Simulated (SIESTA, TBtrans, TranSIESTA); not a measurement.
# two Ca(100) faces with their outer planes 3.7 Å apart: electron transport, part 2 of 3

Wanted: T(E) and the current-voltage curve of two Ca(100) faces with their outer planes 3.7 Å apart. The current runs along the third cell vector; the first and last atoms are layers of the leads.

SIESTA 5.4.2, TranSIESTA 5.4.2 and TBtrans 5.4.2; PBE, numerical atomic orbitals (SZP), PseudoDojo norm-conserving files converted to PSML; Green functions with half-infinite leads (the session's first sound run).

So far. Step 2 (One principal layer of the lead): SIESTA lists orbital radii in bohr. The longest on the lead's atoms, 8.41 bohr, is 4.45 Å, so two such orbitals overlap up to 8.90 Å; the nearest atoms of layers two apart are 14.07 Å apart. The projectors of the pseudopotentials let the Hamiltonian reach a little farther than the overlap. Step 3 (Self-consistent junction, 0 V): The open region is not held to a fixed charge; it ends 2.5e-4 electron over neutrality, which is small.

## (4) Transmission at zero bias

This step: PBE, numerical atomic orbitals (SZP), PseudoDojo norm-conserving files converted to PSML; open system by non-equilibrium Green functions (TBtrans 5.4.2).

T(E) comes from the Green function of the saved Hamiltonian with both leads attached, energy by energy.

Contents of TBT.fdf:

```
TS.Voltage 0 eV
%block TBT.k
  14 0 0 0.0
  0 14 0 0.0
  0 0 1 0.0
%endblock TBT.k
%block TBT.Contour.line
  from -1.02 eV to 1.02 eV
  delta 0.04 eV
  method mid-rule
%endblock TBT.Contour.line
TBT.T.Bulk true
TBT.DOS.Gf true
TBT.T.Eig 0
TBT.Elecs.Eta 0.0001 eV
%include DEV.fdf
```

Command:

```bash
OMP_NUM_THREADS=1 mpirun -n 4 tbtrans TBT.fdf > main.tbt0.out
```

Log:

```text
[set-up: chosen lines alone; mixer, timer, moment and ruler lines and repeats of a warning are left out throughout]
                           *  WELCOME TO TBtrans  *
reinit: Reading from file TBT.fdf
reinit: System Label: DEV
tbt: Number of transport k-points = 100
tbt: Electronic temperature (reference)             =  300.0000 K
tbt: No applied bias
tbt:           >> Electrodes <<
tbt: >> Left
tbt:   Chemical shift                               =    0.000000 eV
tbt:   Electronic temperature                       =  300.000000 K
tbt:   Electrode self-energy imaginary Eta          =  0.1000E-03 eV
tbt: >> Right
tbt:   Chemical shift                               =    0.000000 eV
tbt:   Electronic temperature                       =  300.000000 K
tbt:   Electrode self-energy imaginary Eta          =  0.1000E-03 eV
ts:              >> TBtrans contour <<
 Left principal cell is perfect!
 Right principal cell is perfect!
Region (4): [A]-device
  [ 5 -- 8 ]
  [ 1 -- 4 ]
  [ 5 -- 6 ]
  [ 9 -- 12 ]
  [ 7 -- 8 ]
Region (3): [TRI] device region
tbt: [memory] sum of electrode and sparse: 710.125 kB
tbt: Estimated file size of DEV.TBT.nc: 1.932 MB
[...]
Currents (ensure entire Fermi function window):
Left -> Right, V [V] / I [A]:  0.00000     V /  0.00000     A
Left -> Right, V [V] / P [W]:  0.00000     V /  0.00000     W
```

The job ended after 8 s (4 MPI ranks of Arm Neoverse V1, shared host; peak memory 0.17 GiB).

This step gave:

* transmission at the Fermi level: 1.010
* open channels of the lead: 1.290
* conductance: 1.003 G₀
* conductance per area: 5.10e14 S/m²

One spin. The transmission by energy, zero at the Fermi level:

```tsv
energy (eV)	transmission
-1.000	0.838
-0.960	0.825
-0.880	0.825
-0.840	0.792
-0.800	0.802
-0.760	0.832
-0.720	0.797
-0.680	0.879
-0.640	0.877
-0.560	0.895
-0.520	0.892
-0.440	0.866
-0.400	0.885
-0.360	0.847
-0.280	0.878
-0.240	0.939
-0.200	0.960
-0.160	0.968
-0.120	0.934
-0.080	0.965
-0.040	1.00
0.000	1.01
0.040	1.01
0.080	1.01
0.120	0.987
0.200	0.938
0.240	0.942
0.280	0.931
0.360	0.890
0.400	0.882
0.440	0.896
0.520	0.978
0.560	0.968
0.640	1.00
0.680	1.00
0.720	1.00
0.800	1.01
0.840	1.06
0.880	1.11
0.960	1.16
1.000	1.15
```

At the mean Fermi level; k in fractions of b1, b2. Transmission by k, the first 40 of 100 rows:

```tsv
k1	k2	weight	t
-0.4286	0	0.0102	1.683
-0.3571	0	0.0102	1.499
-0.2857	0	0.0102	0.9748
-0.2143	0	0.0102	0.9485
-0.1429	0	0.0102	0.8537
-0.07143	0	0.0102	0.6928
0	0	0.005102	0.5932
0.5	0	0.005102	1.696
-0.4286	0.07143	0.0102	1.66
-0.3571	0.07143	0.0102	1.468
-0.2857	0.07143	0.0102	0.9849
-0.2143	0.07143	0.0102	0.9619
-0.1429	0.07143	0.0102	0.8886
-0.07143	0.07143	0.0102	0.7667
0	0.07143	0.0102	0.6928
0.07143	0.07143	0.0102	0.7667
0.1429	0.07143	0.0102	0.8886
0.2143	0.07143	0.0102	0.9619
0.2857	0.07143	0.0102	0.9849
0.3571	0.07143	0.0102	1.468
0.4286	0.07143	0.0102	1.66
0.5	0.07143	0.0102	1.684
-0.4286	0.1429	0.0102	1.597
-0.3571	0.1429	0.0102	1.311
-0.2857	0.1429	0.0102	0.9968
-0.2143	0.1429	0.0102	0.9842
-0.1429	0.1429	0.0102	0.9479
-0.07143	0.1429	0.0102	0.8886
0	0.1429	0.0102	0.8537
0.07143	0.1429	0.0102	0.8886
0.1429	0.1429	0.0102	0.9479
0.2143	0.1429	0.0102	0.9842
0.2857	0.1429	0.0102	0.9968
0.3571	0.1429	0.0102	1.311
0.4286	0.1429	0.0102	1.597
0.5	0.1429	0.0102	1.634
-0.4286	0.2143	0.0102	1.48
-0.3571	0.2143	0.0102	2.12e-7
-0.2857	0.2143	0.0102	0.9998
-0.2143	0.2143	0.0102	0.9972
```

Mulliken DOS an atom, one spin over height of the atomic layer and energy from the Fermi level.

Ten even steps from '0' (0.195 states/eV) to '9' (0.373 states/eV), each cell a mean:
```
7997
7997
6996
6886
7997
8888
2552
2552
4664
4774
4774
5885
4664
4774
0330
2552
3663
3663
2552
2552
2552
2552
```
Columns: height of the atomic layer (Å) from 12.4 to 21.6 (not evenly spaced); rows upwards: energy from the Fermi level (eV) from -1 to 1.

One spin. The open channels of the lead by energy, zero at the Fermi level:

energy (eV), open channels of the lead and a bar from the least value:
```
   -1.000       1.15 ########
   -0.920       1.13 ######
   -0.880       1.11 #####
   -0.800       1.07 ###
   -0.720       1.02 
   -0.640       1.17 #########
   -0.600       1.21 ############
   -0.520       1.17 #########
   -0.440       1.13 ######
   -0.360       1.05 #
   -0.320       1.05 #
   -0.240       1.21 ############
   -0.160       1.29 #################
   -0.120       1.21 ############
   -0.040       1.33 ###################
    0.000       1.29 #################
    0.040       1.29 #################
    0.120       1.33 ####################
    0.160       1.29 #################
    0.240       1.23 #############
    0.320       1.15 ########
    0.360       1.15 ########
    0.440       1.25 ###############
    0.520       1.38 ######################
    0.600       1.38 ######################
    0.640       1.38 ######################
    0.720       1.32 ##################
    0.800       1.40 ########################
    0.880       1.46 ###########################
    0.920       1.50 ##############################
    1.000       1.50 ##############################
```

One spin; device region. The density of states, device by energy, zero at the Fermi level; read off at these points:

energy (eV), density of states, device (states/eV) and a bar from the least value:
```
   -1.000       1.08 ########
   -0.960       1.04 #######
   -0.880       1.11 #########
   -0.840       1.01 #####
   -0.800       1.01 #####
   -0.720       0.96 ###
   -0.680       1.14 ###########
   -0.640       1.06 #######
   -0.560       1.20 #############
   -0.520       1.22 ##############
   -0.440       1.03 ######
   -0.400       1.07 ########
   -0.360       0.89 
   -0.280       0.98 ####
   -0.240       1.27 ################
   -0.200       1.26 ################
   -0.120       1.10 #########
   -0.080       1.23 ###############
   -0.040       1.28 #################
    0.000       1.32 ##################
    0.040       1.18 ############
    0.080       1.16 ############
    0.120       1.17 ############
    0.200       1.20 #############
    0.240       1.24 ###############
    0.280       1.12 ##########
    0.360       1.02 ######
    0.400       1.04 #######
    0.440       1.12 ##########
    0.520       1.58 ##############################
    0.560       1.36 ####################
    0.640       1.35 ####################
    0.680       1.32 ##################
    0.720       1.27 ################
    0.760       1.42 #######################
    0.800       1.29 #################
    0.840       1.36 ####################
    0.880       1.41 #######################
    0.920       1.43 #######################
    0.960       1.42 #######################
    1.000       1.40 ######################
```

The conductance is 1.00 G0. By hand: With G0 = 2e²/h = 77.48 µS, G = 1.00 × 77.48 µS = 77.7 µS, a resistance of 12.9 kΩ a cell. Per area that is a resistance of 0.00196 Ω µm², or 0.446 fΩ m² once the contact resistance of the lead's 1.299 channels (thermal mean) is taken off.

## (5) The open system under bias, bias -0.3 V

This step: PBE, numerical atomic orbitals (SZP), PseudoDojo norm-conserving files converted to PSML; open system by non-equilibrium Green functions (TranSIESTA 5.4.2).

The lower lead's level is set to -0.15 eV and the upper one's to +0.15 eV. The run starts from the density of the voltage before, since a large jump in bias often fails to converge.

Contents of DEV.fdf:

```
SystemLabel DEV
NumberOfAtoms 12
NumberOfSpecies 1
%block ChemicalSpeciesLabel
  1 20 Ca
%endblock ChemicalSpeciesLabel
LatticeConstant 1.0 Ang
%block LatticeVectors
  3.903229 0.000000 0.000000
  0.000000 3.903229 0.000000
  0.000000 0.000000 34.060000
%endblock LatticeVectors
AtomicCoordinatesFormat Ang
%block AtomicCoordinatesAndAtomicSpecies
  0.000000 0.000000 1.380000 1
  1.951615 1.951615 4.140000 1
  0.000000 0.000000 6.900000 1
  1.951615 1.951615 9.660000 1
  0.000000 0.000000 12.420000 1
  1.951615 1.951615 15.180000 1
  0.000000 0.000000 18.880000 1
  1.951615 1.951615 21.640000 1
  0.000000 0.000000 24.400000 1
  1.951615 1.951615 27.160000 1
  0.000000 0.000000 29.920000 1
  1.951615 1.951615 32.680000 1
%endblock AtomicCoordinatesAndAtomicSpecies
XC.Functional GGA
XC.Authors PBE
PAO.BasisSize SZP
PAO.EnergyShift 0.01 Ry
PAO.SplitNorm 0.15
Mesh.Cutoff 300 Ry
ElectronicTemperature 300 K
Spin non-polarized
MaxSCFIterations 120
SCF.MustConverge true
SCF.DM.Tolerance 0.002
SCF.H.Tolerance 0.03 eV
TS.SCF.DM.Tolerance 0.0001
TS.SCF.H.Tolerance 3.675e-04 Ry
SCF.Mixer.Method Pulay
SCF.Mixer.Weight 0.05
SCF.Mixer.History 4
WriteMullikenPop 1
%block kgrid.MonkhorstPack
  8 0 0 0.0
  0 8 0 0.0
  0 0 2 0.0
%endblock kgrid.MonkhorstPack
%block TS.Elecs
  Left
  Right
%endblock TS.Elecs
%block TS.Elec.Left
  HS ELEC.TSHS
  DM-init bulk
  chemical-potential Left
  semi-inf-direction -A3
  electrode-position 1
  bulk true
  Eta 0.0001 eV
  Out-of-core true
  tbt.Out-of-core false
%endblock TS.Elec.Left
%block TS.Elec.Right
  HS ELEC.TSHS
  DM-init bulk
  chemical-potential Right
  semi-inf-direction +A3
  electrode-position end -1
  bulk true
  Eta 0.0001 eV
  Out-of-core true
  tbt.Out-of-core false
%endblock TS.Elec.Right
%block TS.ChemPots
  Left
  Right
%endblock TS.ChemPots
%block TS.ChemPot.Left
  mu V/2
  contour.eq
    begin
      C-Left
      T-Left
    end
%endblock TS.ChemPot.Left
%block TS.Contour.C-Left
  part circle
  from -70.0 eV + V/2 to -10 kT + V/2
  points 40
  method g-legendre
%endblock TS.Contour.C-Left
%block TS.Contour.T-Left
  part tail
  from prev to inf
  points 10
  method g-fermi
%endblock TS.Contour.T-Left
%block TS.ChemPot.Right
  mu -V/2
  contour.eq
    begin
      C-Right
      T-Right
    end
%endblock TS.ChemPot.Right
%block TS.Contour.C-Right
  part circle
  from -70.0 eV - V/2 to -10 kT - V/2
  points 40
  method g-legendre
%endblock TS.Contour.C-Right
%block TS.Contour.T-Right
  part tail
  from prev to inf
  points 10
  method g-fermi
%endblock TS.Contour.T-Right
TS.Elecs.Neglect.Principal true
TS.Contours.Eq.Pole 2.5 eV
%block TS.Contours.nEq
  neq
%endblock TS.Contours.nEq
%block TS.Contour.nEq.neq
  part line
  from -|V|/2 - 5 kT to |V|/2 + 5 kT
  delta 0.02 eV
  method mid-rule
%endblock TS.Contour.nEq.neq
Diag.ParallelOverK true
SaveElectrostaticPotential true
DM.UseSaveDM true
SolutionMethod transiesta
TS.Voltage -0.3 eV
TS.SCF.dQ.Converge false
TS.Contours.nEq.Eta 0.005 eV
```

Command:

```bash
OMP_NUM_THREADS=1 mpirun -n 4 siesta DEV.fdf > main.scf-0.3.out
```

Log:

```text
[set-up: chosen lines alone; mixer, timer, moment and ruler lines and repeats of a warning are left out throughout]
                           *  WELCOME TO SIESTA  *
reinit: Reading from file DEV.fdf
reinit: System Label: DEV
Semicore shell(s) with  8 electrons included in the valence for Ca
# WARNING: This information might be incomplete!
siesta: System type = bulk
initatomlists: Number of atoms, orbitals, and projectors:     12    96   216
redata: Spin configuration                          = none
redata: Mesh Cutoff                                 =   300.0000 Ry
redata: Max. number of SCF Iter                     =      120
Total number of electrons:   120.000000
siesta: k-grid: Number of k-points = 77
Electrode: Left has very few k-points in the semi-infinite direction, at least 20 is recommended.
ts: Voltage                                         =   -0.3000 Volts
ts: Electronic temperature                          =  300.000000 K
ts: Solution method                                 =    BTD
ts:           >> Electrodes <<
ts: >> Left
ts:   Semi-infinite direction for electrode         = negative wrt. E3
ts:   Chemical shift                                =   -0.150000 eV
ts:   Electronic temperature                        =  300.000000 K
ts:   Bulk H, S in electrode region                 =    T
ts: >> Right
ts:   Semi-infinite direction for electrode         = positive wrt. E3
ts:   Chemical shift                                =    0.150000 eV
ts:   Electronic temperature                        =  300.000000 K
ts:   Bulk H, S in electrode region                 =    T
ts:            >> Residual contour <<
ts:    Number of poles                              =   16
ts:    Number of poles                              =   16
ts:          >> Equilibrium contour <<
ts:         >> non-Equilibrium contour <<
 Left principal cell is perfect!
 Right principal cell is perfect!
Attempting to read DM, EDM from TSDE file... Succeeded...
                     *  WELCOME TO TRANSIESTA  *
InitMesh: MESH = 48 x 48 x 360 = 829440
InitMesh: Mesh cutoff (required, used) =   300.000   308.758 Ry
[...]
transiesta: Charge distribution, target =    120.00000
Total charge                  [Q]  :    120.00026
Device                        [D]  :     39.49880
Left                          [E1] :    39.53605
Left                 / device [C1] :     0.48271
Right                         [E2] :    39.53605
Right                / device [C2] :     0.48271
Other                         [O]  :      0.46395
Excess charge                [dQ]  :  2.61821E-04
ts-q:         D        E1        C1        E2        C2         dQ
ts-q:    39.534    39.536     0.391    39.536     0.539  0.185E-03
[...]
iscf     Eharris(eV)        E_KS(eV)     FreeEng(eV)     dDmax    Ef(eV) dHmax(eV)
ts-scf:    1   -16176.813891   -16177.750007   -16177.750007  0.020555 -3.193087  3.847444
ts-q:    39.466    39.536     0.556    39.536     0.379 -0.633E-01
ts-scf:    2   -16170.988825   -16176.204574   -16176.204574  0.056357 -3.193087  9.234917
ts-q:    39.538    39.536     0.475    39.536     0.508  0.574E-01
ts-scf:    3   -16179.001018   -16178.528420   -16178.528420  0.044714 -3.193087  1.391412
ts-q:    39.506    39.536     0.466    39.536     0.503  0.113E-01
ts-scf:    4   -16178.099799   -16178.320527   -16178.320527  0.003908 -3.193087  0.373911
ts-q:    39.502    39.536     0.467    39.536     0.498  0.352E-02
ts-scf:    5   -16178.228393   -16178.275129   -16178.275129  0.001574 -3.193087  0.206427
ts-q:    39.500    39.536     0.472    39.536     0.492  0.323E-03
ts-scf:    6   -16178.239338   -16178.257594   -16178.257594  0.001783 -3.193087  0.060095
ts-q:    39.501    39.536     0.475    39.536     0.490  0.107E-02
ts-scf:    7   -16178.266537   -16178.261976   -16178.261976  0.000895 -3.193087  0.038008
ts-q:    39.501    39.536     0.476    39.536     0.487  0.113E-02
ts-scf:    8   -16178.256352   -16178.259137   -16178.259137  0.001044 -3.193087  0.021388
ts-q:    39.502    39.536     0.475    39.536     0.488  0.916E-03
ts-scf:    9   -16178.253587   -16178.256437   -16178.256437  0.000414 -3.193087  0.020098
ts-q:    39.502    39.536     0.476    39.536     0.487  0.569E-03
ts-scf:   10   -16178.249179   -16178.252824   -16178.252824  0.000547 -3.193087  0.008602
ts-q:    39.502    39.536     0.476    39.536     0.487  0.860E-03
ts-scf:   11   -16178.255272   -16178.254019   -16178.254019  0.000097 -3.193087  0.004388
SCF Convergence by DM+H criterion
max |DM_out - DM_in|         :     0.0000968086
max |H_out - H_in|      (eV) :     0.0043878220
     Q(TS) - Q(dev)          :     0.0008601872
SCF cycle converged after 11 iterations
[...]
siesta: E_KS(eV) =           -12624.3370
[...]
Max    0.830622    constrained
[...]
Max    0.830622    constrained
[...]
transiesta: Charge distribution, target =    120.00000
Total charge                  [Q]  :    120.00086
Device                        [D]  :     39.50208
Left                          [E1] :    39.53605
Left                 / device [C1] :     0.47589
Right                         [E2] :    39.53605
Right                / device [C2] :     0.48684
Other                         [O]  :      0.46395
Excess charge                [dQ]  :  8.60187E-04
[...]
siesta: Final energy (eV):
siesta:  Band Struct. =   -3238.398827
siesta:       Kinetic =    4235.705514
siesta:       Hartree =    3353.876000
siesta:         Edftu =       0.000000
siesta:       Eso     =       0.000000
siesta:    Ext. field =       0.000000
siesta:         Exch. =   -2205.257192
siesta:         Corr. =    -160.062575
siesta:     Bulk bias =       0.000000
siesta:   Exch.-corr. =   -2365.319767
siesta:  Ion-electron =  -11955.207901
siesta:       Ion-ion =   -5893.390885
siesta:       Ekinion =       0.000000
siesta: D3 dispersion =       0.000000
siesta:         Total =  -12624.337039
ts:         E-dN  =       2.341659
ts:     Band Stru =   -1079.054964
ts:       Kinetic =    1412.269691
ts:      Ion-elec =  -12685.689058
ts:         Total =  -16178.254019
siesta:         Fermi =      -3.193087
siesta: Atomic forces (eV/Ang):
siesta:      1    0.000001    0.000001    0.009858
siesta:      2   -0.000000   -0.000005    0.000655
siesta:      3    0.001508   -0.004572   -0.021871
siesta:      4   -0.004419    0.027237   -0.173718
siesta:      5    0.000953   -0.004725    0.167430
siesta:      6    0.000773   -0.002452    0.830622
siesta:      7   -0.000656    0.000953   -0.798369
siesta:      8   -0.001056    0.006173    0.166202
siesta:      9    0.004308   -0.025879   -0.161241
siesta:     10   -0.001412    0.003264   -0.014323
siesta:     11   -0.000000    0.000005   -0.000168
siesta:     12   -0.000001   -0.000001    0.008949
siesta: ----------------------------------------
siesta:    Tot   -0.000000   -0.000000    0.014027
[...]
WARNING: BASIS_ENTHALPY and BASIS_HARRIS_ENTHALPY files are deprecated. They will be removed in future releases.
[...]
Mulliken Atomic Populations:
Atom #   charge [q] valence [e]  Species
     1    -0.000000   10.000000  Ca
     2     0.000000   10.000000  Ca
     3     0.000758    9.999242  Ca
     4    -0.006729   10.006729  Ca
     5    -0.004449   10.004449  Ca
     6     0.011150    9.988850  Ca
     7     0.000835    9.999165  Ca
     8     0.009019    9.990981  Ca
     9    -0.010370   10.010370  Ca
    10    -0.001074   10.001074  Ca
    11    -0.000000   10.000000  Ca
    12     0.000000   10.000000  Ca
--------------------
 Total    -0.000860
[...]
Job completed
Job completed
```

The job ended after 20 s (4 MPI ranks; peak memory 0.88 GiB).

Numbers from this step:

- excess charge of the open region: 8.60e-4 e

Electrostatic, planar mean. Table of potential energy less that at 0 V, bias -0.3 V by z:

z (Å), potential energy less that at 0 V, bias -0.3 V (eV) and a bar from the least value:
```
        0     -0.150 #
        1     -0.152 #
        2     -0.153 
        3     -0.155 
        4     -0.156 
        5     -0.157 
        6     -0.158 
        7     -0.158 
        8     -0.159 
        9     -0.158 
       10     -0.150 #
       11     -0.127 ###
       12     -0.089 ######
       13     -0.034 ###########
       14     -0.006 ##############
       15     -0.015 #############
       16     -0.012 #############
       17      0.016 ################
       18      0.046 ##################
       19      0.062 ####################
       20      0.054 ###################
       21      0.050 ###################
       22      0.075 #####################
       23      0.114 #########################
       24      0.156 ############################
       25      0.175 ##############################
       26      0.173 ##############################
       27      0.170 ##############################
       28      0.167 #############################
       29      0.163 #############################
       30      0.160 #############################
       31      0.158 ############################
       32      0.155 ############################
       33      0.153 ############################
```

The open region is not held to a fixed charge; it ends 8.6e-4 electron over neutrality, which is small. Over a third of the bias falls in the electrode layers or within 2 Å of them; a longer scattering region was not tried.

(Part 2 of 3 ends here.)

[Logs are printed without paths, hosts, clocks, repeated set-up lines and the standing remarks that a program may print on its own settings, such as how far it seeks lower states.]

[Hosts, paths, dates, database ids (printed as entryN), source tags and the programs' standing remarks are cut or masked in the printed files.]

[The hand estimate by Mott's formula is printed only where it lies within 25 % of the full integral.]
